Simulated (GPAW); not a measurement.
# Mo2NCl2 MXene monolayer: dipole along the normal against field, fitted and tested on a withheld row

System: Mo2NCl2 MXene monolayer, 2 Cl, 2 Mo and 1 N in the cell. Cell as run: a = 2.971, b = 2.971, c = 22.405 Å, angles 90.0, 90.0, 120.0°, 5 atoms. From the study “Mo2NCl2 MXene monolayer in an electric field”.

Method: GPAW, PAW setups; layer in a repeated cell with vacuum, relaxation of atoms and in-plane cell; induced dipole against applied field (GPAW 26.7.0). Settings shared by all rows: cutoff 500 eV. The cell holds an odd number of electrons, so without spin polarisation it must come out metallic and without a moment, whatever its true state. The layer's cell and atoms come from the relaxation; spin-orbit coupling and temperature are left out.

Results; the value marked ? is withheld:

```csv
field (V/Å),dipole along the normal (e·Å)
-0.2,-0.0696
-0.1,-0.0348
-0.05,-0.0174
0,-0.0002
0.05,0.0174
0.1,0.0348
0.2,?
0.3,0.1045
```

**Question.** Choose a law, fit it, and give the withheld dipole along the normal (field = 0.2 V/Å).

**Law.** In a weak field the induced dipole is proportional to the field, so the points should lie on a straight line whose intercept is the permanent dipole. In symbols, p = c0 + c1 F, with dipole along the normal in e·Å.

**Fit.** Least squares on 7 rows: the means are 0.0142857 for F and 0.00495714 for the value; the sums about the means are Sxx = 0.153571 and Sxy = 0.0534743. So c1 = Sxy/Sxx = 0.348205 and c0 = 0.00495714 − c1 × 0.0142857 = -1.7209e-5.

```csv
field (V/Å),computed,fit,computed − fit
-0.2,-0.0696,-0.06966,0.00006
-0.1,-0.0348,-0.03484,0.00004
-0.05,-0.0174,-0.01743,0.00003
0,-0.0002,-0.00002,-0.00018
0.05,0.0174,0.01739,0.00001
0.1,0.0348,0.03480,0.00000
0.3,0.1045,0.10444,0.00006
```

The slope, 0.348 e Å²/V, is the response of the cell; times 14.40 eV Å it is a polarisability volume α of 5.01 Å³. Over the cell's area of 7.646 Å², 4πα/A = 8.24 Å, which in a slab model is d (1 − 1/ε).

**Prediction.** At field = 0.2 V/Å the law predicts 0.06962 e·Å. The computed value is 0.0696 e·Å, within one unit of its last digit of the prediction. The row lies between fitted rows, so this is an interpolation. The miss is of the size of the rounding of the printed values.

Measured cost of this study's runs, whether or not they are used above (GPAW, whole script, PBE, Mo2NCl2, 5 atoms, k-mesh 12×12, cutoff 500 eV): 8 runs, 48 s to 3.8 min each, on 1 thread of Arm Neoverse V2, shared host.

[Logs are printed without paths, hosts, clocks, repeated set-up lines and the standing remarks that a program may print on its own settings, such as how far it seeks lower states.]

[Hosts, paths, dates, database ids (printed as entryN), source tags and the programs' standing remarks are cut or masked in the printed files.]
